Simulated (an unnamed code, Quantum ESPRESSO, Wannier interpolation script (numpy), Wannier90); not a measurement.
# free-standing triangular Ni monolayer, spacing 2.976 A in the unnamed code and in Quantum ESPRESSO with Wannier90, part 2 of 2

Aim: run one cell of free-standing triangular Ni monolayer, spacing 2.976 A through two programs and see how far the Hall conductivities agree.

unnamed code, and Quantum ESPRESSO with Wannier90; PBE, plane waves, spinors with spin–orbit coupling; Wannier interpolation.

So far. Step 4 (Interpolation on dense meshes): On the meshes from coarse to fine the spin Hall component z:xy at 200 K reads 0.662, 0.630 and 0.628 (hbar/e) e²/h. The last step changes it by under 1 %, so at the Fermi energy the sum has settled for this model. Step 5 (The state with spin–orbit coupling, Quantum ESPRESSO): The run ends ferromagnetic, in the typed pattern.

## Step 9: Berry-phase sums

The same sums are made on Wannier90's model.

A script takes Wannier90's subspace and gauge as they are, with no iterations of its own, and reads the exact spin matrices. Pairs of states closer than 0.02 eV are damped in the spin and orbital sums (the key broadening serves the optics alone). Meshes are rounded to multiples of the Wannier mesh, and the results are averaged over the point group, which imposes its zeros and equalities. The key l_leaves_out drops the listed p shells from the orbital operator. The cell holds 14.0 Å along the normal, vacuum included. Logs give S/cm of that cell; tables and results give the sheet's conductance, and components with a current or field along the normal have no meaning. The axis is that of the majority spin, which the programs print as a positive magnetization.

berry.in

```
seed = w
model = wannier90
reduce_mesh = true
fermi_energy = -2.45905
temperature = 200
threads = 2
electrons = 10
moments = 0.000 0.000 1.062
meshes = 65 65 1  135 135 1  205 205 1
outer_window = -6.47 25.94
frozen_window = -6.47 0.54
l_leaves_out = 2  # p shells of the metals
broadening = 0.2
plane = -0.5 -0.5 -0.0  1 0 0  0 1 0
plane_points = 61
node_window = 0.2
node_mesh = 14
```

Started as:

```bash
> python berry.py berry.in
```

Elapsed: 6.1 s, on 2 threads of Arm Neoverse V1, shared host; peak memory 0.16 GiB; 9.5 s of CPU time.

The model follows the run's bands within 1.5 eV of the Fermi energy to 8.2 meV r.m.s. and 104 meV at worst, inside the 50 and 400 meV that were set as limits.

On the meshes from coarse to fine the Hall conductance at 200 K reads 2.718, 2.629 and 2.689 e²/h. The last step changes it by about 2 %, so at the Fermi energy the sum has settled for this model.

On the meshes from coarse to fine the spin Hall component z:xy at 200 K reads 0.697, 0.670 and 0.683 (hbar/e) e²/h. The last step changes it by about 2 %, so at the Fermi energy the sum has settled for this model.

## Step 10: The two chains compared

Potentials: norm-conserving in the unnamed code, norm-conserving in Quantum ESPRESSO (the same PseudoDojo files). Cutoffs 1070 and 1129.3 eV, self-consistent meshes 8×8×1 and 8×8×1, smearing 0.05 and 0.05 eV.

```
                                              quantity  unnamed  Quantum ESPRESSO
                          Hall conductivity, xy (e²/h)    1.954             2.689
                spin Hall conductivity ((hbar/e) e²/h)    0.628             0.683
miss along the path near the Fermi energy, r.m.s. (eV)  0.01650            0.0082
```

The runs together. Anomalous Hall conductivity against shift of the Fermi energy, zero at the neutral filling:

```
shift of the Fermi energy (eV)  unnamed (e²/h)  Quantum ESPRESSO (e²/h)
                         -1.50         -0.393                     1.09
                         -1.40          -1.38                    0.832
                         -1.35          -1.22                    0.341
                         -1.25          -1.01                    -1.55
                         -1.20          -1.22                    -2.83
                         -1.10          -1.45                    -3.11
                         -1.00          -2.67                    -2.24
                         -0.95          -2.80                    -1.81
                         -0.85          -1.37                    -2.46
                         -0.75         -0.201                    -1.76
                         -0.70          -0.23                    -0.76
                         -0.60         -0.979                   -0.593
                         -0.55          -1.46                    -1.35
                         -0.45          -2.13                    -1.79
                         -0.35         -0.322                    -1.08
                         -0.30          0.612                   -0.823
                         -0.20          0.235                   -0.019
                         -0.10          0.708                    0.587
                         -0.05           1.14                     1.66
                          0.00           1.95                     2.69
                          0.05           3.13                     1.93
                          0.10           3.06                     1.40
                          0.20           1.22                     2.00
                          0.30          0.521                     1.17
                          0.35           0.41                    0.812
                          0.45           0.28                    0.459
                          0.55          0.205                    0.303
                          0.60          0.179                    0.255
                          0.70          0.139                    0.189
                          0.75          0.124                    0.165
                          0.85          0.101                    0.129
                          0.95          0.083                    0.104
                          1.00          0.076                    0.094
                          1.10          0.064                    0.078
                          1.20          0.055                    0.065
                          1.25          0.051                     0.06
                          1.35          0.044                    0.051
                          1.40          0.042                    0.047
                          1.50          0.036                    0.041
```

## Step 11: Results

| Property | Result |
| --- | --- |
| Hall conductivity, xy, the unnamed code | 1.954 e²/h |
| Hall conductivity, xy, Quantum ESPRESSO | 2.689 e²/h |
| spin Hall conductivity, the unnamed code | 0.628 (hbar/e) e²/h |
| spin Hall conductivity, Quantum ESPRESSO | 0.683 (hbar/e) e²/h |

The Hall conductivities, 1.95 and 2.69, differ by 27 % of the larger, more than the last mesh step of either sum. The cause can lie in the models or in the self-consistent states themselves; these runs don't tell which. The spin Hall conductivities, 0.628 and 0.683, differ by 8.1 % of the larger. In doubt for the unnamed code: the Hall value (on a common mesh the model from a second program gives 2.69 against 1.95 for one component). A shift of the Fermi energy by ±0.1 eV moves the largest component of the unnamed-code model between 0.708 and 3.13 e²/h, so doping, disorder or another functional can change it much. In doubt for Quantum ESPRESSO: the Hall value (on a common mesh the model from a second program gives 1.95 against 2.69 for one component). Over the scan the two curves (xy) lie furthest apart at a shift of -1.45 eV (-1.18 against 1.10), which is 73 % of the larger curve's peak. Both models are summed by one script on like meshes, so this tests the states and the Wannier functions, not the sum. The spin operators differ too: projected for the unnamed code, exact for Quantum ESPRESSO. The self-consistent runs give net moments of 1.07 and 1.05 μB a cell. In the results only the spin Hall component with the spin along the moments is given; where spin–orbit splittings are small, it also hangs on the damping of close pairs (0.02 eV here). Only the intrinsic part is computed; wherever there are carriers, scattering adds side-jump and skew parts of either sign. The typed magnetic state was kept; it was not shown to be the lowest, and a real sample may order otherwise. The atoms were not relaxed.

[Logs and program files are shortened in this print: banners, set-up blocks, solver, clock and traceback lines can be left out without a mark of their own.]

[Logs are printed without paths, hosts, clocks, repeated set-up lines and the standing remarks that a program may print on its own settings, such as how far it seeks lower states.]

[Hosts, paths, dates, database ids (printed as entryN), source tags and the programs' standing remarks are cut or masked in the printed files.]

[Where a cell is said to come from a database of computed structures, the database is the Materials Project.]

[Lattice constants of own cells that a recipe calls measured were typed without a cited source.]

[This study's Quantum ESPRESSO runs used version 7.5.]
